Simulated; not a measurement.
# Bands, cutoff and cost in G0W0 for SbAs (honeycomb multilayer)

Wanted: a G0W0 gap for SbAs (honeycomb multilayer) that is converged in bands and cutoff, or an estimate of the limit.

Program: an electronic-structure code. Level of theory: G0W0 on PBE, plane waves, PAW; PAW set soft_1. Results are calculated unless marked as measured.

### Step 1. Set-up

The cell holds 4 atoms: 2 As and 2 Sb. Cell: a = 3.832 Å, b = 3.832 Å, c = 37.000 Å, α = 90.0°, β = 90.0°, γ = 120.0°. Regions: layer 1 (AsSb-hc), 2 atoms (1 As and 1 Sb); layer 2 (AsSb-hc), 2 atoms (1 As and 1 Sb). Vacuum lies along c.

As a file:

```cif
data_structure
_symmetry_space_group_name_H-M 'P 1'
_symmetry_Int_Tables_number 1
_cell_length_a 3.8319
_cell_length_b 3.8319
_cell_length_c 37.0000
_cell_angle_alpha 90.000
_cell_angle_beta 90.000
_cell_angle_gamma 120.000
_cell_volume 470.51
loop_
_atom_site_label
_atom_site_type_symbol
_atom_site_fract_x
_atom_site_fract_y
_atom_site_fract_z
_atom_site_occupancy
As1 As 0.33333 0.66667 0.44747 1
Sb2 Sb 0.66667 0.33333 0.40649 1
As3 As 0.66667 0.33333 0.59351 1
Sb4 Sb 0.33333 0.66667 0.55253 1
```

The structure was relaxed with PBE-D3(BJ). The runs that relaxed it are not among those shown. Spin-orbit coupling is left out unless a step names it. The Coulomb interaction is cut off across the vacuum.

### Step 2. 230 empty bands, screening to 36 eV

G0W0 replaces the xc potential by the self-energy, built once from these orbitals. Only a window of levels is corrected, while the sums run over the empty bands that the input names. This step takes PAW set soft_1 files.

Input file input.yaml:

```yaml
crystal:
  lattice:
    - [3.8319398262, 0.0, 0.0]
    - [-1.9159699131, 3.3185572352, 0.0]
    - [0.0, 0.0, 37.0]
  atoms:
    - { symbol: As, position: [0.3333333333, 0.6666666667, 0.4474723202] }
    - { symbol: Sb, position: [0.6666666667, 0.3333333333, 0.4064877876] }
    - { symbol: As, position: [0.6666666667, 0.3333333333, 0.5935122124] }
    - { symbol: Sb, position: [0.3333333333, 0.6666666667, 0.5525328029] }
  periodic: [true, true, false]
kpoints:
  mp_grid: { grid: [6, 6, 1] }
hamiltonian:
  xc: pbe
  pseudopotentials: { kind: paw, paw: { folder: soft_1 } }
scf:
  occupations: { method: fixed }
gw:
  n_empty_bands: 230
  ecut_chi: 36
  qp_bands: [v2, c2]
  qp_kpoints: band_edges
  screening: { model: contour_deformation }
```

Run with:

```console
$ dft run input.yaml --threads 4 --pin off --max-ram 17510MiB --backend cpu --events-out ev --progress --plain --runs-dir out
```

Numbers of over 12 decimals in the logs are rounded to 6 here.

The program printed:

```text
Engine: dft, aarch64-unknown-linux-gnu
Pseudopotentials: kind: paw
Pseudopotential: As, paw, valence charge 15, recommended cutoff 420 eV (normal), soft_1/As.paw
Pseudopotential: Sb, paw, valence charge 15, recommended cutoff 420 eV (normal), soft_1/Sb.paw
Functional definition: PBE
  parameter kappa = 0.804
  parameter beta = 0.066725
  exchange = pbe_x(kappa = kappa, mu = beta*pi^2/3)
  correlation = pbe_c(beta = beta)
Crystal: 4 atoms, lattice volume = 470.511 Å³
Basis set: ecut = 420 eV, 9147 PW (Γ)
Bands: 36, of which v1, the nominal top of the filled ones, is band 30 counted from 1 (29 counted from 0)
Symmetry: 6 space group operations
Space group: P3m1 (ITA 156), of the structure as read, at distance tolerance 7.8e-5 Å
k-points: 7 of 36 (time reversal used)
Non-local potential: As, projectors of the file, l = 0: 2, l = 1: 2, l = 2: 3, l = 3: 1
Non-local potential: Sb, projectors of the file, l = 0: 2, l = 1: 2, l = 2: 2, l = 3: 1
PAW form: soft (Blöchl's): semilocal exchange-correlation on the pseudo side does not see the compensation charge
PAW one-centre angular grid: As, 590 points (default); XC on 64 Gauss nodes
PAW one-centre angular grid: Sb, 590 points (default); XC on 64 Gauss nodes
Initial density: superposition of atomic densities (neutral atoms: chi_scale 0, normalization atom)
Initial wavefunctions: pseudopotential atomic-orbital guess
Functional: x = pbe(κ = 0.804, μ = 0.219515), c = pbe(β = 0.066725)
iter 1 solved again at ethr=2.59e-3 eV; its pass at ethr=3.10e-3 eV (dr2=1.56e0 eV) is discarded
SCF iter   1: F=—  HF=-22681.401407 eV  |F-HF|=—  |Δ(HF+E_count)|=         —  Δρ=1.25e-2  dr2=1.57e0  ethr=2.59e-3  ⟨swp⟩=1.6  Hψ=1284  notcnv=0  defer=24
preconditioner: auto → Resta (q_TF=auto, 1.936 Å⁻¹)  ε∞=1.9  [insulator: Δε(μ)=1.208 eV  Ē_g=8.120 eV  n_scr=52 (ndim 8)  ℏωp=7.7 eV  f_vac=0.701  ε∞_Penn≈1.9  vacuum switching on, ρ_ref=4.8e-3 e/Å³]
SCF iter   2: F=—  HF=-22681.515506 eV  |F-HF|=—  |Δ(HF+E_count)|=   1.14e-1  Δρ=8.54e-3  dr2=3.86e0  ethr=2.59e-3  ⟨swp⟩=4.4  Hψ=686  notcnv=0  defer=21  recentre
SCF iter   3: F=—  HF=-22681.260670 eV  |F-HF|=—  |Δ(HF+E_count)|=   2.55e-1  Δρ=7.79e-3  dr2=6.36e-1  ethr=2.59e-3  ⟨swp⟩=4.0  Hψ=425  notcnv=0  defer=28
SCF iter   4: F=—  HF=-22681.186464 eV  |F-HF|=—  |Δ(HF+E_count)|=   7.42e-2  Δρ=2.58e-3  dr2=2.88e-2  ethr=1.06e-3  ⟨swp⟩=2.7  Hψ=388  notcnv=0  defer=28
SCF iter   5: F=—  HF=-22681.185529 eV  |F-HF|=—  |Δ(HF+E_count)|=   9.35e-4  Δρ=3.23e-4  dr2=1.42e-3  ethr=4.80e-5  ⟨swp⟩=3.7  Hψ=369  notcnv=0  defer=28
SCF iter   6: F=—  HF=-22681.185495 eV  |F-HF|=—  |Δ(HF+E_count)|=   3.37e-5  Δρ=1.96e-4  dr2=1.78e-4  ethr=2.37e-6  ⟨swp⟩=3.0  Hψ=386  notcnv=0  defer=28
SCF iter   7: F=—  HF=-22681.185621 eV  |F-HF|=—  |Δ(HF+E_count)|=   1.26e-4  Δρ=5.64e-5  dr2=8.79e-5  ethr=2.97e-7  ⟨swp⟩=3.0  Hψ=396  notcnv=0  defer=28
SCF iter   8: F=—  HF=-22681.185631 eV  |F-HF|=—  |Δ(HF+E_count)|=   1.02e-5  Δρ=4.78e-5  dr2=1.11e-4  ethr=1.47e-7  ⟨swp⟩=2.6  Hψ=338  notcnv=0  defer=28
SCF iter   9: F=—  HF=-22681.185623 eV  |F-HF|=—  |Δ(HF+E_count)|=   8.22e-6  Δρ=2.00e-5  dr2=1.73e-5  ethr=1.47e-7  ⟨swp⟩=2.1  Hψ=278  notcnv=0  defer=28
SCF iter  10: F=—  HF=-22681.185622 eV  |F-HF|=—  |Δ(HF+E_count)|=   5.00e-7  Δρ=5.20e-6  dr2=1.07e-6  ethr=2.89e-8  ⟨swp⟩=2.6  Hψ=294  notcnv=0  defer=28
SCF iter  11: F=-22681.185622 eV  HF=-22681.185622 eV  |F-HF|=6.14e-9  |Δ(HF+E_count)|=   5.98e-8  Δρ=1.60e-6  dr2=2.75e-8  ethr=1.67e-10  ⟨swp⟩=14.6  Hψ=1560  notcnv=0
SCF 1 converged in 11 iterations: F = -22681.185622 eV  dr2 = 2.75e-8
  greatest PAW one-centre occupation: 0.999 electrons in one spin orbital (limit 2), on the As atom at site 2 (counted from 0), in its partial waves of l = 2
NSCF: frozen V_eff on 7 k-points
G₀W₀ screening: q 1/7
[... further progress lines ...]
SCF converged after 11 iterations
Free energy (F): -22681.185622 eV
Harris-Foulkes:  -22681.185622 eV  (|F-HF|=6.14e-9)
Internal energy: -22681.185622 eV  (E = F + TS)
E sigma→0 (E₀):  -22681.185622 eV
Fermi energy:    -4.972508 eV
--- Per-component energies (eV) ---
  E_band       = -1671.227659
  E_kinetic    = 517.394426
  E_local      = -161821.244237  (includes V_loc(G=0)·N_el)
  E_nonlocal   = -6.743923
  E_hartree    = 80451.757124
  E_xc         = -336.592783
  E_vxc        = -326.148226  (∫ρ·V_xc dr)
  E_paw        = -13113.701039  (= ΣΔE_a)
  E_vpaw       = -938.023304  (= ΣTr[D̂ρ^β])
  E_aug_tail   = 0.000264  (compensation charges beyond the density's cutoff)
  E_ewald      = 71627.944544
  E_smearing   = -0.000000  (= −TS)
  E_closure    = 0.000000  (closes the sum)
  Σ components = -22681.185622   (vs F -22681.185622, Δ=0.00e0)
--- Band table (eV; the first three rows and the last of 7) ---
  k-point 0: bands = [... 26 lower, -5.1840, -5.1627, -4.9725, -4.9725, -3.4258, -2.9184, -1.8656, -1.8656, ... 2 higher]
  k-point 1: bands = [... 26 lower, -6.1035, -5.7684, -5.5581, -5.0549, -3.1268, -2.7899, -1.5739 (-1.5739°), -1.3854 (-1.3854°), ... 2 higher]
  k-point 2: bands = [... 26 lower, -6.5628, -6.3536, -6.2528, -5.6005, -3.9214, -3.3261, -1.9003, -1.2487, ... 2 higher]
  k-point 6: bands = [... 26 lower, -7.5004, -7.1107, -6.9028, -6.5619, -3.7078, -3.1987, -1.6621, -1.5318, ... 2 higher]
  ° read free of the cell's end (the report's vacuum.weakly_bound_levels)
--- G₀W₀: contour deformation, 6 samples at zero and on the imaginary axis and 1 off it, 36 q-points, 230 empty bands' worth ---
  eigenvalues of the whole cell's RPA ε∞ on this k-mesh (on a slab, of 1 + 4πα/V) = 1.2291, 5.3778, 5.3778; static W/v taken at q = 0 is 0.365664
  gw.qp_kpoints: band_edges: 6 of 7 stored k-points solved, in 1 pass; an edge of the gap read off the rows below is read off those points alone
    valence top: of the k-points left out ik 5 came nearest to being solved in a further pass, in band 30 (counted from 1, as in the quasiparticle table): it holds the edge there only if its correction is more favourable than any solved in that band by at least 1.042 eV; those differ by 0.216 eV
    conduction bottom: of the k-points left out ik 5 came nearest to being solved in a further pass, in band 31 (counted from 1, as in the quasiparticle table): it holds the edge there only if its correction is more favourable than any solved in that band by at least 0.728 eV; those differ by 0.304 eV
    ik  band        ε_KS         Σx   Σc(E_QP)       V_xc       Z   E_QP_lin       E_QP  E_QP is
     0    29     -4.9725   -15.6637     1.2510   -14.4369  0.7349    -4.9482    -4.9482  root
     0    30     -4.9725   -15.6637     1.2510   -14.4369  0.7349    -4.9482    -4.9482  root
     0    31     -3.4258    -9.4110    -3.0657   -13.1632  0.7534    -2.7244    -2.7393  root
     0    32     -2.9184    -9.6439    -3.2683   -13.6602  0.7450    -2.1499    -2.1705  root
     1    29     -5.5581   -15.4726     1.4238   -14.0149  0.7288    -5.5920    -5.5919  root
     1    30     -5.0549   -14.0114     1.2846   -12.5697  0.7282    -5.2127    -5.2120  root
     1    31     -3.1268    -8.8138    -3.0687   -12.4969  0.7406    -2.4997    -2.5125  root
     1    32     -2.7899    -8.7585    -3.1795   -12.5695  0.7376    -2.1422    -2.1585  root
     2    29     -6.2528   -14.4456     1.7509   -12.4770  0.7126    -6.4732    -6.4705  root
     2    30     -5.6005   -14.5982     1.3594   -13.1345  0.7225    -5.7051    -5.7048  root
     2    31     -3.9214    -7.9297    -2.7805   -11.1387  0.7484    -3.4879    -3.4929  root
     2    32     -3.3261    -8.2917    -2.9286   -11.7176  0.7394    -2.8205    -2.8289  root
     3    29     -6.6623   -15.5068     1.9016   -13.4815  0.7149    -6.7866    -6.7859  root
     3    30     -6.3736   -14.3535     1.6690   -12.4931  0.7079    -6.5666    -6.5649  root
     3    31     -3.5214    -8.2835    -3.0188   -11.8013  0.7436    -3.0145    -3.0223  root
     3    32     -3.2024    -8.0926    -3.0340   -11.6053  0.7380    -2.7161    -2.7237  root
     4    29     -6.0007   -14.1390     1.6806   -12.2233  0.7013    -6.2349    -6.2358  root
     4    30     -5.1730   -14.6988     1.3367   -13.2618  0.7272    -5.2737    -5.2734  root
     4    31     -2.8812    -8.2119    -2.9923   -11.7165  0.7380    -2.3596    -2.3689  root
     4    32     -2.4083    -8.4854    -3.1789   -12.2461  0.7255    -1.8127    -1.8265  root
     6    29     -6.9028   -14.9522     2.0085   -12.7367  0.6935    -7.1107    -7.1099  root
     6    30     -6.5619   -14.9830     1.8249   -12.9947  0.7075    -6.7262    -6.7253  root
     6    31     -3.7078    -7.1413    -2.8858   -10.4093  0.7425    -3.3215    -3.3257  root
     6    32     -3.1987    -7.5360    -3.0306   -11.0259  0.7338    -2.7318    -2.7394  root
```

The job ended after 3.4 min (4 threads of Arm Neoverse N1, shared host; peak memory 2.7 GiB).

Reading the cycles: dr2 is the Hartree energy of the density residual (eV), the measure of convergence; HF is the Harris–Foulkes estimate of the energy, which meets the free energy F at convergence.

Numbers from this step:

| Quantity | Value |
| --- | --- |
| bands summed | 260 |
| plane waves in the screening matrix | 211 |
| q-points in the mesh | 36 |
| G0W0 gap on the mesh | 1.455 eV |
| k of the valence top | 0, 0, 0 |
| k of the conduction bottom | 0, 0.3333, 0 |
| starting gap on the mesh | 1.051 eV |
| Z at the valence top | 0.7349 |
| Z at the conduction bottom | 0.7484 |
| least direct G0W0 gap on the computed points | 2.209 eV |

The gap on the mesh goes from 1.05 eV to 1.46 eV, a correction of +0.40 eV. Between the two edge states, bare exchange in place of the xc potential would open the gap by 4.44 eV, and correlation takes back 4.03 eV.

### Step 3. 559 empty bands, screening to 65 eV

Bands and screening cutoff are moved together, since each hides the error of the other.

input.yaml: that of step 2 with these lines changed.

```diff
@@ -18,5 +18,6 @@
   occupations: { method: fixed }
+  convergence: { dr2_threshold: 1.0e-10 }
 gw:
-  n_empty_bands: 230
-  ecut_chi: 36
+  n_empty_bands: 559
+  ecut_chi: 65.0
   qp_bands: [v2, c2]
```

The program printed:

```text
[...]
Crystal: 4 atoms, lattice volume = 470.511 Å³
Basis set: ecut = 420 eV, 9147 PW (Γ)
Bands: 36, of which v1, the nominal top of the filled ones, is band 30 counted from 1 (29 counted from 0)
[... 1 set-up line as in the run before ...]
[...]
k-points: 7 of 36 (time reversal used)
[...]
SCF iter  15: F=-22681.185622 eV  HF=-22681.185622 eV  |F-HF|=2.11e-10  |Δ(HF+E_count)|=  6.91e-11  Δρ=3.43e-8  dr2=2.20e-11  ethr=1.00e-12  ⟨swp⟩=16.0  Hψ=1313  notcnv=0
SCF 1 converged in 15 iterations: F = -22681.185622 eV  dr2 = 2.20e-11
[...]
NSCF: frozen V_eff on 7 k-points
G₀W₀ screening: q 1/7
[... further progress lines ...]
SCF converged after 15 iterations
Free energy (F): -22681.185622 eV
[...]
Internal energy: -22681.185622 eV  (E = F + TS)
E sigma→0 (E₀):  -22681.185622 eV
Fermi energy:    -4.972510 eV
[...]
--- Band table (eV; the first three rows and the last of 7) ---
  k-point 0: bands = [... 26 lower, -5.1841, -5.1627, -4.9725, -4.9725, -3.4259, -2.9185, -1.8657, -1.8657, ... 2 higher]
  k-point 1: bands = [... 26 lower, -6.1036, -5.7685, -5.5581, -5.0550, -3.1269, -2.7900, -1.5740 (-1.5740°), -1.3855 (-1.3855°), ... 2 higher]
  k-point 2: bands = [... 26 lower, -6.5629, -6.3536, -6.2529, -5.6005, -3.9214, -3.3262, -1.9004, -1.2488, ... 2 higher]
  k-point 6: bands = [... 26 lower, -7.5006, -7.1107, -6.9029, -6.5619, -3.7079, -3.1988, -1.6622, -1.5318, ... 2 higher]
  ° read free of the cell's end (the report's vacuum.weakly_bound_levels)
[...]
0    29     -4.9725   -15.6636     0.9015   -14.4369  0.7301    -5.3005    -5.2977  root
     0    30     -4.9725   -15.6636     0.9015   -14.4369  0.7301    -5.3005    -5.2977  root
     0    31     -3.4259    -9.4110    -3.3005   -13.1632  0.7506    -2.9684    -2.9741  root
     0    32     -2.9185    -9.6439    -3.5200   -13.6602  0.7414    -2.4140    -2.4222  root
     1    29     -5.5581   -15.4726     1.0952   -14.0149  0.7247    -5.9247    -5.9205  root
     1    30     -5.0550   -14.0114     1.0057   -12.5697  0.7242    -5.4966    -5.4909  root
     1    31     -3.1269    -8.8138    -3.2978   -12.4969  0.7383    -2.7369    -2.7417  root
     1    32     -2.7900    -8.7585    -3.4098   -12.5695  0.7345    -2.3831    -2.3887  root
[...]
6    29     -6.9029   -14.9523     1.7399   -12.7367  0.6937    -7.3855    -7.3786  root
     6    30     -6.5619   -14.9830     1.5490   -12.9947  0.7047    -7.0083    -7.0012  root
     6    31     -3.7079    -7.1414    -3.0446   -10.4093  0.7411    -3.4832    -3.4845  root
     6    32     -3.1988    -7.5360    -3.2071   -11.0259  0.7322    -2.9132    -2.9159  root
```

Run time: 17 min. Hardware: 4 threads; peak memory 7.1 GiB.

This step gave:

```
bands summed                                 : 589
plane waves in the screening matrix          : 595
q-points in the mesh                         : 36
G0W0 gap on the mesh                         : 1.624 eV
k of the valence top                         : 0, 0, 0
k of the conduction bottom                   : 0, 0.3333, 0
starting gap on the mesh                     : 1.051 eV
Z at the valence top                         : 0.7301
Z at the conduction bottom                   : 0.7465
least direct G0W0 gap on the computed points : 2.319 eV
```

Against the run with 6×6×1 mesh, 230 empty bands, screening to 36 eV, PAW set soft_1 files, the gap moves by +0.17 eV.

### Step 4. Convergence and cost

Times are wall times on 4 threads of Arm Neoverse N1, shared host, good to a factor of about two.

| mesh | files | frequency | bands summed | cutoff (eV) | start (eV) | G0W0 (eV) | time | host memory (GiB) |
| --- | --- | --- | --- | --- | --- | --- | --- | --- |
| 6×6×1 | PAW set soft_1 | contour deformation | 260 | 36 | 1.051 | 1.455 | 3.4 min | 2.7 |
| 6×6×1 | PAW set soft_1 | contour deformation | 589 | 65 | 1.051 | 1.624 | 17 min | 7.1 |

The parts of the quasiparticle energy at the two band edges (eV; QP = start + Σx + Σc − Vxc):

| run | edge | start | Σx | Σc | Vxc | Z | QP |
| --- | --- | --- | --- | --- | --- | --- | --- |
| 260 bands | valence top | -4.97 | -15.66 | 1.25 | -14.44 | 0.73 | -4.95 |
| 260 bands | conduction bottom | -3.92 | -7.93 | -2.78 | -11.14 | 0.75 | -3.49 |
| 589 bands | valence top | -4.97 | -15.66 | 0.90 | -14.44 | 0.73 | -5.30 |
| 589 bands | conduction bottom | -3.92 | -7.93 | -2.96 | -11.14 | 0.75 | -3.67 |

### Step 5. What came out

```
260 bands, 36 eV                    : 1.455 eV
589 bands, 65 eV                    : 1.624 eV
estimated limit in bands and cutoff : 1.76 eV
mesh and start                      : 6×6×1, PBE
```

What this shows: A line in one over the bands through the two rungs gives 1.76 eV, +0.13 eV from the top rung; with two points alone it is an unchecked estimate. The rungs stand 0.30 eV (260 bands) and 0.13 eV (589 bands) from it. From 260 to 589 bands the gap moves by +0.17 eV while the time grows 5.1-fold. Σc changes by −0.35 eV at the valence top and −0.18 eV at the conduction bottom, so both edges matter. The mesh in the plane is coarse for a sheet; gap and any exciton binding can still move on denser ones. The many-body steps are scalar-relativistic: spin-orbit coupling is not in them.

[Paths, hosts, dates, memory and timing lines, banners, echoed tables and standing remarks are left out of the program output.]

[Logs are printed without paths, hosts, clocks, repeated set-up lines and the standing remarks that a program may print on its own settings, such as how far it seeks lower states.]

[Runs of the session that timed out or met a known fault of the program may be left out.]

[Cells called generated may have been cut or substituted from an entry of the Crystallography Open Database or the Materials Project.]

[Hosts, paths, dates, database ids (printed as entryN), source tags and the programs' standing remarks are cut or masked in the printed files.]
